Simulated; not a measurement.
# Simulated STM of Fe(110)-(2x1) missing row

What would an STM show on Fe(110)-(2x1) missing row at several biases?

Method: plane-wave DFT, r2SCAN, built-in PAW, in the first sound run; inputs show where later runs differ.

**1. Set-up**

The cell holds 7 atoms: 7 Fe. Cell: a = 4.971 Å, b = 2.485 Å, c = 23.088 Å, α = 90.0°, β = 90.0°, γ = 70.5°. Vacuum lies along c.

**2. Relaxing the slab**

The structure is relaxed first, because levels and dipoles at a surface follow the positions of the outer atoms.

input.yaml

```yaml
crystal:
  lattice:
    - [4.9709858177, 0.0, 0.0]
    - [0.8284976363, 2.3433451873, 0.0]
    - [0.0, 0.0, 23.088189386]
  atoms:
    - { symbol: Fe, position: [0.0, 0.0, 0.3681535983], spin: 2.5 }
    - { symbol: Fe, position: [0.5, 0.0, 0.3681535983], spin: 2.5 }
    - { symbol: Fe, position: [0.25, 0.5, 0.4560511994], spin: 2.5 }
    - { symbol: Fe, position: [0.75, 0.5, 0.4560511994], spin: 2.5 }
    - { symbol: Fe, position: [0.0, 0.0, 0.5439488006], spin: 2.5 }
    - { symbol: Fe, position: [0.5, 0.0, 0.5439488006], spin: 2.5 }
    - { symbol: Fe, position: [0.25, 0.5, 0.6318464017], spin: 2.5 }
magnetization:
  spin_polarized: true
kpoints:
  mp_grid: { grid: [6, 12, 1] }
hamiltonian:
  xc: r2scan
scf:
  occupations: { method: fermi_dirac, width: 0.1 }
  convergence: { dr2_threshold: 1.0e-08 }
efield:
  axis: 3
  dipole_correction: true
  ramp_position: 0.97
  ramp_width: 0.06
relax:
  f_tol: 0.015
  max_steps: 90
  constraints: [{ sites: [0, 1, 2, 3] }]
output:
  write_potential: true
  write_density: true
  volumetric_format: npy
```

On the command line:

```
$ dft run input.yaml --threads 8 --pin off --max-ram 12288MiB --backend cpu --events-out ev --progress --plain --runs-dir out
```

Numbers of over 12 decimals in the logs are rounded to 6 here.

Output:

```text
Engine: dft, aarch64-unknown-linux-gnu
Pseudopotentials: kind: paw
Pseudopotential: Fe, paw, valence charge 16, recommended cutoff 500 eV (meta_gga), Fe.paw
Functional definition: r2SCAN
  parameter k0 = 0.174
  parameter k1 = 0.065
  parameter a1 = 4.9479
  exchange = r2scan_x(k0 = k0, k1 = k1, a1 = a1)
  correlation = r2scan_c
Crystal: 7 atoms, lattice volume = 268.948 Å³
Basis set: ecut = 500 eV, 6869 PW (Γ), exchange–correlation on 160×80×720 points (64 copies of the dense FFT grid, shifted against one another)
Bands: 78, of which v1, the nominal top of the filled ones, is band 56 counted from 1 (55 counted from 0)
Symmetry: 2 space group operations
k-points: 38 of 72
Non-local potential: Fe, projectors of the file, l = 0: 3, l = 1: 2, l = 2: 3, l = 3: 1
PAW form: soft (Blöchl's): semilocal exchange-correlation on the pseudo side does not see the compensation charge
PAW frozen core: Fe, regenerated for the run's functional (the file was generated under x = pbe(κ = 0.804, μ = 0.219515), c = pbe(β = 0.066725))
PAW one-centre angular grid: Fe, 590 points (default); XC on 160 Gauss nodes
Initial density: superposition of atomic densities (neutral atoms: chi_scale 0, normalization atom)
Starting moments: Σ|m| = 17.5 μB on 7 of 7 sites
Initial wavefunctions: pseudopotential atomic-orbital guess
Functional: x = r2scan, c = r2scan; τ floored in thin density (d = 2e-4 eV/Å³)
SCF iter   1: F=—  HF=-31393.186378 eV  |F-HF|=—  |Δ(HF+E_count)|=         —  Δρ=5.20e-2 (↑2.35e-2 ↓5.20e-2)  dr2=1.82e1  dr2_τ=6.55e-2  dr2_m=3.09e0  M=18.763 μB ∫|m|=19.099 μB  β_m=1.00  ethr=3.10e-3  p=-0.000 e·Å  D=-3.87e-8 V/Å  ΔV_dip=0.00 eV  dr2_dipole=7.72e-1  V_vac-E_F(+/−)=7.53/7.53 eV  ⟨swp⟩=9.9  Hψ=30743  notcnv=0  defer=159
Mixer restart at iter 1: flushing history
efield: sawtooth ramp at fractional position 0.9700 (set: `efield.ramp_position`, or a place that a band, a saddle search or an elastic batch's reference lends), width 0.0600; the density the first Hamiltonian is built on has a dipole p = -0.000 e·Å; the dipole correction subtracts the counter field D = -3.87e-8 V/Å, which shifts the + side's vacuum level by +0.00 eV against the − side's; the planar-averaged density in the ramp window peaks in size at 7.1e-7 e/Å³
preconditioner: auto → LDOS  [metal: Δε(μ)=0.010 eV  Ē_g=6.655 eV  σ=0.100 eV  W_gap=0.02  n_scr=46 (ndim 8)  ℏωp=16.9 eV  f_vac=0.596  D(μ)=7.58/eV (n_scr^D=42)]
spin=Collinear: LDOS preconditioning applied to the charge; magnetization (m = ρ↑ − ρ↓) channel mixes plain (no charge-response kernel on spin).
SCF iter   2: F=—  HF=-31391.835755 eV  |F-HF|=—  |Δ(HF+E_count)|=    1.35e0  Δρ=1.52e-2 (↑1.52e-2 ↓1.29e-2)  dr2=3.89e0  dr2_τ=2.33e-2  dr2_m=2.75e-1  M=18.982 μB ∫|m|=19.984 μB  β_m=1.00  ethr=3.10e-3  p=0.073 e·Å  D=4.93e-2 V/Å  ΔV_dip=-1.14 eV  dr2_dipole=1.97e-1  V_vac-E_F(+/−)=5.51/6.65 eV  ⟨swp⟩=3.2  Hψ=13167  notcnv=0  defer=399  κ⁻¹=1.0e0(r=1)
SCF iter   3: F=—  HF=-31394.316998 eV  |F-HF|=—  |Δ(HF+E_count)|=    2.48e0  Δρ=6.21e-3 (↑6.21e-3 ↓5.29e-3)  dr2=4.13e-1  dr2_τ=7.94e-3  dr2_m=8.58e-3  M=19.202 μB ∫|m|=20.693 μB  β_m=1.00  ethr=3.10e-3  p=0.111 e·Å  D=7.49e-2 V/Å  ΔV_dip=-1.73 eV  dr2_dipole=1.15e-3  V_vac-E_F(+/−)=4.23/5.96 eV  ⟨swp⟩=2.9  Hψ=8824  notcnv=0  defer=414  κ⁻¹=9.9e-2(r=2)
SCF iter   4: F=—  HF=-31395.881737 eV  |F-HF|=—  |Δ(HF+E_count)|=    1.56e0  Δρ=4.29e-3 (↑4.29e-3 ↓3.17e-3)  dr2=7.79e-2  dr2_τ=8.96e-4  dr2_m=8.10e-3  M=19.425 μB ∫|m|=21.096 μB  β_m=1.00  ethr=3.69e-4  p=0.112 e·Å  D=7.51e-2 V/Å  ΔV_dip=-1.73 eV  dr2_dipole=6.76e-3  V_vac-E_F(+/−)=3.81/5.55 eV  ⟨swp⟩=3.1  Hψ=12603  notcnv=0  defer=397  κ⁻¹=5.7e-3(r=3)
SCF iter   5: F=—  HF=-31396.658878 eV  |F-HF|=—  |Δ(HF+E_count)|=         —  Δρ=6.95e-3 (↑6.95e-3 ↓5.93e-3)  dr2=3.68e-2  dr2_τ=1.42e-3  dr2_m=9.16e-2  M=20.029 μB ∫|m|=21.761 μB  β_m=1.00  ethr=6.95e-5  p=0.101 e·Å  D=6.81e-2 V/Å  ΔV_dip=-1.57 eV  dr2_dipole=1.20e-2  V_vac-E_F(+/−)=3.72/5.29 eV  ⟨swp⟩=2.5  Hψ=11895  notcnv=0  defer=401  κ⁻¹=5.7e-3(r=3)
SCF iter   6: F=—  HF=-31396.574370 eV  |F-HF|=—  |Δ(HF+E_count)|=   8.45e-2  Δρ=3.00e-3 (↑3.00e-3 ↓2.23e-3)  dr2=3.10e-2  dr2_τ=4.16e-4  dr2_m=7.09e-3  M=20.081 μB ∫|m|=21.839 μB  β_m=1.00  ethr=3.29e-5  p=0.100 e·Å  D=6.74e-2 V/Å  ΔV_dip=-1.56 eV  dr2_dipole=8.27e-3  V_vac-E_F(+/−)=3.72/5.28 eV  ⟨swp⟩=2.1  Hψ=8956  notcnv=0  defer=397  κ⁻¹=1.9e-3(r=4)
SCF iter   7: F=—  HF=-31396.821657 eV  |F-HF|=—  |Δ(HF+E_count)|=   2.47e-1  Δρ=1.42e-3 (↑1.24e-3 ↓1.42e-3)  dr2=1.10e-2  dr2_τ=2.05e-4  dr2_m=8.14e-4  M=20.082 μB ∫|m|=21.909 μB  β_m=1.00  ethr=2.77e-5  p=0.089 e·Å  D=5.97e-2 V/Å  ΔV_dip=-1.38 eV  dr2_dipole=1.81e-3  V_vac-E_F(+/−)=3.78/5.16 eV  ⟨swp⟩=2.3  Hψ=11547  notcnv=0  defer=390  κ⁻¹=2.1e-4(r=5)
SCF iter   8: F=—  HF=-31396.950835 eV  |F-HF|=—  |Δ(HF+E_count)|=   1.29e-1  Δρ=7.41e-4 (↑7.41e-4 ↓6.74e-4)  dr2=3.55e-3  dr2_τ=4.17e-5  dr2_m=1.97e-4  M=20.032 μB ∫|m|=21.929 μB  β_m=1.00  ethr=9.83e-6  p=0.080 e·Å  D=5.40e-2 V/Å  ΔV_dip=-1.25 eV  dr2_dipole=7.69e-4  V_vac-E_F(+/−)=3.78/5.02 eV  ⟨swp⟩=2.5  Hψ=12025  notcnv=0  defer=425  κ⁻¹=9.8e-5(r=6)
SCF iter   9: F=—  HF=-31396.955595 eV  |F-HF|=—  |Δ(HF+E_count)|=   4.76e-3  Δρ=3.47e-4 (↑2.87e-4 ↓3.47e-4)  dr2=1.17e-3  dr2_τ=5.81e-6  dr2_m=4.22e-5  M=20.012 μB ∫|m|=21.944 μB  β_m=1.00  ethr=3.17e-6  p=0.073 e·Å  D=4.89e-2 V/Å  ΔV_dip=-1.13 eV  dr2_dipole=1.90e-4  V_vac-E_F(+/−)=3.78/4.91 eV  ⟨swp⟩=2.8  Hψ=12297  notcnv=0  defer=430  κ⁻¹=1.5e-5(r=7)
SCF iter  10: F=—  HF=-31396.957106 eV  |F-HF|=—  |Δ(HF+E_count)|=   1.51e-3  Δρ=2.56e-4 (↑2.18e-4 ↓2.56e-4)  dr2=6.67e-4  dr2_τ=5.23e-6  dr2_m=2.74e-5  M=20.017 μB ∫|m|=21.939 μB  β_m=1.00  ethr=1.05e-6  p=0.071 e·Å  D=4.80e-2 V/Å  ΔV_dip=-1.11 eV  dr2_dipole=2.59e-4  V_vac-E_F(+/−)=3.77/4.88 eV  ⟨swp⟩=2.0  Hψ=8632  notcnv=0  defer=431  κ⁻¹=6.3e-6(r=8)
SCF iter  11: F=—  HF=-31396.961850 eV  |F-HF|=—  |Δ(HF+E_count)|=   4.74e-3  Δρ=1.73e-4 (↑1.46e-4 ↓1.73e-4)  dr2=1.90e-4  dr2_τ=2.66e-6  dr2_m=2.30e-5  M=20.029 μB ∫|m|=21.933 μB  β_m=1.00  ethr=5.96e-7  p=0.069 e·Å  D=4.63e-2 V/Å  ΔV_dip=-1.07 eV  dr2_dipole=1.85e-7  V_vac-E_F(+/−)=3.79/4.86 eV  ⟨swp⟩=2.5  Hψ=10947  notcnv=0  defer=432  κ⁻¹=2.2e-5(r=8)
SCF iter  12: F=—  HF=-31396.963054 eV  |F-HF|=—  |Δ(HF+E_count)|=   1.20e-3  Δρ=1.00e-4 (↑9.76e-5 ↓1.00e-4)  dr2=2.90e-5  dr2_τ=6.08e-7  dr2_m=6.70e-6  M=20.031 μB ∫|m|=21.934 μB  β_m=1.00  ethr=1.69e-7  p=0.069 e·Å  D=4.65e-2 V/Å  ΔV_dip=-1.07 eV  dr2_dipole=3.60e-9  V_vac-E_F(+/−)=3.79/4.86 eV  ⟨swp⟩=2.2  Hψ=10586  notcnv=0  defer=432  κ⁻¹=7.3e-5(r=8)
[...]
SCF iter  11: F=—  HF=-31397.124586 eV  |F-HF|=—  |Δ(HF+E_count)|=   3.11e-8  Δρ=5.95e-7 (↑4.83e-7 ↓5.95e-7)  dr2=1.14e-9  dr2_τ=1.87e-11  dr2_m=9.29e-11  M=19.925 μB ∫|m|=21.784 μB  β_m=1.00  ethr=3.50e-12  p=0.071 e·Å  D=4.77e-2 V/Å  ΔV_dip=-1.10 eV  dr2_dipole=1.35e-12  V_vac-E_F(+/−)=3.76/4.86 eV  ⟨swp⟩=3.0  Hψ=11798  notcnv=0  defer=461  κ⁻¹=9.2e-7(r=8)
SCF iter  12: F=—  HF=-31397.124586 eV  |F-HF|=—  |Δ(HF+E_count)|=   6.08e-9  Δρ=1.26e-6 (↑3.85e-7 ↓1.26e-6)  dr2=1.68e-8  dr2_τ=4.32e-11  dr2_m=7.35e-10  M=19.925 μB ∫|m|=21.784 μB  β_m=1.00  ethr=1.02e-12  p=0.071 e·Å  D=4.77e-2 V/Å  ΔV_dip=-1.10 eV  dr2_dipole=5.38e-9  V_vac-E_F(+/−)=3.76/4.86 eV  ⟨swp⟩=2.3  Hψ=10731  notcnv=0  defer=461  κ⁻¹=4.1e-6(r=8)
SCF iter  13: F=-31397.124586 eV  HF=-31397.124586 eV  |F-HF|=3.02e-9  |Δ(HF+E_count)|=   4.19e-9  Δρ=5.67e-7 (↑1.50e-7 ↓5.67e-7)  dr2=3.07e-9  dr2_τ=7.61e-12  dr2_m=1.56e-10  M=19.925 μB ∫|m|=21.784 μB  ethr=1.02e-12  p=0.071 e·Å  D=4.77e-2 V/Å  ΔV_dip=-1.10 eV  dr2_dipole=8.37e-10  V_vac-E_F(+/−)=3.76/4.86 eV  ⟨swp⟩=6.5  Hψ=35343  notcnv=0
SCF 4 converged in 13 iterations: F = -31397.124586 eV  dr2 = 3.07e-9
relax step   4: F+E_penalty+E_count = -31397.12458561 eV  Δ(F+E_penalty+E_count) = -8.746e-4 eV  max|allowed force component| = 3.939e-3 eV/Å  Δτ_max = 0.0157 Å  (13 SCF iters, accepted)
NSCF: frozen V_eff on 38 k-points
the band table was solved once a step of the walk had ended and its energy, with any forces and stress, was formed, with the checks that follow a solve (25728 applications of the Hamiltonian). They found nothing against the state; the energy, forces and stress were not computed again (output.eigenvalues in the input reference)
iter 1 solved again at ethr=1.00e-12 eV; its pass at ethr=3.10e-3 eV (dr2=7.59e-11 eV) is discarded
SCF iter   1: F=—  HF=-31397.124586 eV  |F-HF|=—  |Δ(HF+E_count)|=         —  Δρ=2.02e-7 (↑1.48e-7 ↓2.02e-7)  dr2=8.03e-11  dr2_τ=1.64e-12  dr2_m=1.39e-11  M=19.925 μB ∫|m|=21.784 μB  β_m=1.00  ethr=1.00e-12  p=0.071 e·Å  D=4.77e-2 V/Å  ΔV_dip=-1.10 eV  dr2_dipole=3.82e-12  V_vac-E_F(+/−)=3.76/4.86 eV  ⟨swp⟩=2.6  Hψ=21425  notcnv=0
efield: sawtooth ramp at fractional position 0.9700 (kept from the solve that this one continues, or follows in the run), width 0.0600; the density the first Hamiltonian is built on has a dipole p = 0.071 e·Å; the dipole correction subtracts the counter field D = 4.77e-2 V/Å, which shifts the + side's vacuum level by -1.10 eV against the − side's; the planar-averaged density in the ramp window peaks in size at 1.1e-6 e/Å³
preconditioner: auto → LDOS  [metal: Δε(μ)=0.009 eV  Ē_g=6.658 eV  σ=0.100 eV  W_gap=0.02  n_scr=24 (ndim 8)  ℏωp=16.9 eV  f_vac=0.616  D(μ)=6.02/eV (n_scr^D=36)]
spin=Collinear: LDOS preconditioning applied to the charge; magnetization (m = ρ↑ − ρ↓) channel mixes plain (no charge-response kernel on spin).
SCF iter   2: F=-31397.124586 eV  HF=-31397.124586 eV  |F-HF|=2.37e-9  |Δ(HF+E_count)|=  3.64e-10  Δρ=4.74e-7 (↑1.32e-7 ↓4.74e-7)  dr2=2.44e-9  dr2_τ=5.95e-12  dr2_m=9.28e-11  M=19.925 μB ∫|m|=21.784 μB  ethr=1.00e-12  p=0.071 e·Å  D=4.77e-2 V/Å  ΔV_dip=-1.10 eV  dr2_dipole=7.08e-10  V_vac-E_F(+/−)=3.76/4.86 eV  ⟨swp⟩=6.7  Hψ=30516  notcnv=0
SCF 5 converged in 2 iterations: F = -31397.124586 eV  dr2 = 2.44e-9
NSCF: frozen V_eff on 38 k-points
the band table was solved once a step of the walk had ended and its energy, with any forces and stress, was formed, with the checks that follow a solve (19681 applications of the Hamiltonian). They found nothing against the state; the energy, forces and stress were not computed again (output.eigenvalues in the input reference)
WARN: The output density's exchange-correlation potential varies sharply where the density is thin. Do not read a vacuum level from v_tot or v_xc, or from such a field of the output density. On a cell that repeats whose density bears no net charge and no dipole along the vacuum's axis use v_es (v_loc + v_h of the components); under efield.dipole_correction with no amplitude use v_es + v_field, which holds any externa [...]
SCF converged after 2 iterations
Stability not checked: this state was not tested for a lower state beside it, because the mixer in use, unlike msr1, does not test its closes by its own steps (another_mixer; see scf.mixing.algorithm and scf.lower_state_search)
Magnetization: 19.9246 μB (65.9623 up, 46.0377 down)
Absolute magnetization: 21.7885 μB (∫|ρ↑−ρ↓|, with the PAW one-centre terms)
Spin contamination: 0.7895 ħ² per cell (⟨S²⟩ above its minimum at these occupations)
Per-site moments (μB) at R_I (Å): [(2.978242, 1.025266), (2.978242, 1.025266), (2.875857, 1.025266), (2.803414, 1.009823), (2.846489, 0.975317), (2.846489, 0.975317), (2.997651, 0.975317)]
Free energy (F): -31397.124586 eV
Harris-Foulkes:  -31397.124586 eV  (|F-HF|=2.37e-9)
Internal energy: -31396.926642 eV  (E = F + TS)
E sigma→0 (E₀):  -31397.025614 eV
Entropy (-TS):   -0.197944 eV (-28.278 meV/atom)
Fermi energy:    2.619161 eV
Dipole field:    D = 0.047628 V/Å  (p = 0.070790 e·Å, saw-weighted, corrected)
Work function:   Φ+ = 3.7615 eV   Φ− = 4.8612 eV
Levels:          The Fermi level and band energies are counted from a zero that moves with the ramp; work functions are not
--- Per-component energies (eV) ---
  E_band       = -3417.572146
  E_kinetic    = 2432.123652
  E_local      = -194564.525410  (includes V_loc(G=0)·N_el)
  E_nonlocal   = 1577.451852
  E_hartree    = 95241.985106
  E_xc         = -782.113359
  E_vxc        = -1162.232392  (∫ρ·V_xc dr)
  E_paw        = -9665.189718  (= ΣΔE_a)
  E_vpaw       = -2271.423477  (= ΣTr[D̂ρ^β])
  E_aug_tail   = 0.001813  (compensation charges beyond the density's cutoff)
  E_vtau       = 84.601124  (kinetic-family band-sum trace: ∫τ·v_τ [+ j·A + Jᵃ·Aᵃ] dr)
  E_efield     = 0.001686  (sawtooth field / dipole correction)
  E_vefield    = 2.454930  (∫n·V_field dr)
  E_ewald      = 74365.364061
  E_core_change = -2.026324  (= ΣΔE_core)
  E_smearing   = -0.197944  (= −TS)
  E_closure    = -0.000000  (closes the sum)
  Σ components = -31397.124586   (vs F -31397.124586, Δ=0.00e0)
--- Forces (eV/Å), atoms counted from 1 ---
  atom   1  Fe     0.02844895    -0.01811734     0.19914940
  atom   2  Fe    -0.02844895     0.01811734     0.19914940
  atom   3  Fe     0.00000000     0.00000000    -0.18316411
  atom   4  Fe     0.00000000     0.00000000    -0.21042246
  atom   5  Fe    -0.00013525     0.00254988    -0.00394132
  atom   6  Fe     0.00013525    -0.00254988    -0.00394132
  atom   7  Fe     0.00000000     0.00000000     0.00319314
  max |Σ_I F_I| component: 2.27e-5 eV/Å
--- Band table (eV; the first three rows and the last of 76) ---
  k-point 0 ↑: bands = [... 52 lower, 0.4884, 0.4977, 0.5343, 0.5835, 0.5965, 0.6250, 0.6971, 0.7224, ... 18 higher]
  k-point 1 ↑: bands = [... 52 lower, 0.3597, 0.4106, 0.4376, 0.5324, 0.5792, 0.5991, 0.6352, 0.7208, ... 18 higher]
  k-point 2 ↑: bands = [... 52 lower, 0.1789, 0.2961, 0.4045, 0.4991, 0.5261, 0.5731, 0.6341, 0.6540, ... 18 higher]
  k-point 37 ↓: bands = [... 52 lower, 4.1858, 4.5541, 4.5686, 4.7552, 4.8835, 5.1963, 5.2600, 5.3503, ... 18 higher]
--- Relaxed structure (4 steps of the walk, 4 accepted, 0 SCFs on fresh bases) ---
  F+E_penalty+E_count = -31397.12458561 eV   max|allowed force component| = 3.939e-3 eV/Å
  atoms:
    - { symbol: Fe, position: [0.0, 0.0, 0.368154] }
    - { symbol: Fe, position: [0.500000, 0.0, 0.368154] }
    - { symbol: Fe, position: [0.250000, 0.5, 0.456051] }
    - { symbol: Fe, position: [0.750000, 0.5, 0.456051] }
    - { symbol: Fe, position: [-0.00910787, 0.047572, 0.544733] }
    - { symbol: Fe, position: [0.509108, -0.047572, 0.544733] }
    - { symbol: Fe, position: [0.250000, 0.5, 0.622788] }
```

Wall time 4.7 min (8 threads of Arm Neoverse V2, shared host); peak memory 3.1 GiB.

Relaxation path:

| step | energy less that of the first step (eV) | largest force component (eV/Å) |
| --- | --- | --- |
| 1 | 0.0000 | 1.0445 |
| 2 | -0.1215 | 0.4875 |
| 3 | -0.1604 | 0.0970 |
| 4 | -0.1613 | 0.0039 |

Forces are held to the 2 operations that the run works with; a distortion that breaks them can't arise in this run.

The atoms that moved most (Å):

| atom | dx | dy | dz | length |
| --- | --- | --- | --- | --- |
| Fe7 | 0.000 | 0.000 | -0.209 | 0.209 |
| Fe6 | 0.006 | -0.111 | 0.018 | 0.113 |
| Fe5 | -0.006 | 0.111 | 0.018 | 0.113 |

Final coordinates:

```cif
data_structure
_symmetry_space_group_name_H-M 'P 1'
_symmetry_Int_Tables_number 1
_cell_length_a 4.9710
_cell_length_b 2.4855
_cell_length_c 23.0882
_cell_angle_alpha 90.000
_cell_angle_beta 90.000
_cell_angle_gamma 70.529
_cell_volume 268.95
loop_
_atom_site_label
_atom_site_type_symbol
_atom_site_fract_x
_atom_site_fract_y
_atom_site_fract_z
_atom_site_occupancy
Fe1 Fe 0.00000 0.00000 0.36815 1
Fe2 Fe 0.50000 0.00000 0.36815 1
Fe3 Fe 0.25000 0.50000 0.45605 1
Fe4 Fe 0.75000 0.50000 0.45605 1
Fe5 Fe 0.99089 0.04757 0.54473 1
Fe6 Fe 0.50911 0.95243 0.54473 1
Fe7 Fe 0.25000 0.50000 0.62279 1
```

This step gave:

* energy at zero smearing: -31397.0256 eV
* total moment: 19.92 μB
* site moments: 2.978, 2.978, 2.876, 2.803, 2.846, 2.846, 2.998 μB
* work function, upper face: 3.762 eV
* work function, lower face: 4.861 eV
* dipole along the normal: 0.07079 e·Å
* step between the vacuum levels: -1.100 eV

Site moment by atom:

| atom | site moment (μB) |
| --- | --- |
| Fe1 | 2.98 |
| Fe2 | 2.98 |
| Fe3 | 2.88 |
| Fe4 | 2.80 |
| Fe5 | 2.85 |
| Fe6 | 2.85 |
| Fe7 | 3.00 |

The relaxation took 4 steps and lowered the energy by 0.16 eV; the largest force on the free atoms ends at 0.0039 eV/Å.

The work function of the upper face is 3.76 eV.

[end of part 1 of 4]

[Logs are printed without paths, hosts, clocks, repeated set-up lines and the standing remarks that a program may print on its own settings, such as how far it seeks lower states.]

[Hosts, paths, dates, database ids (printed as entryN), source tags and the programs' standing remarks are cut or masked in the printed files.]
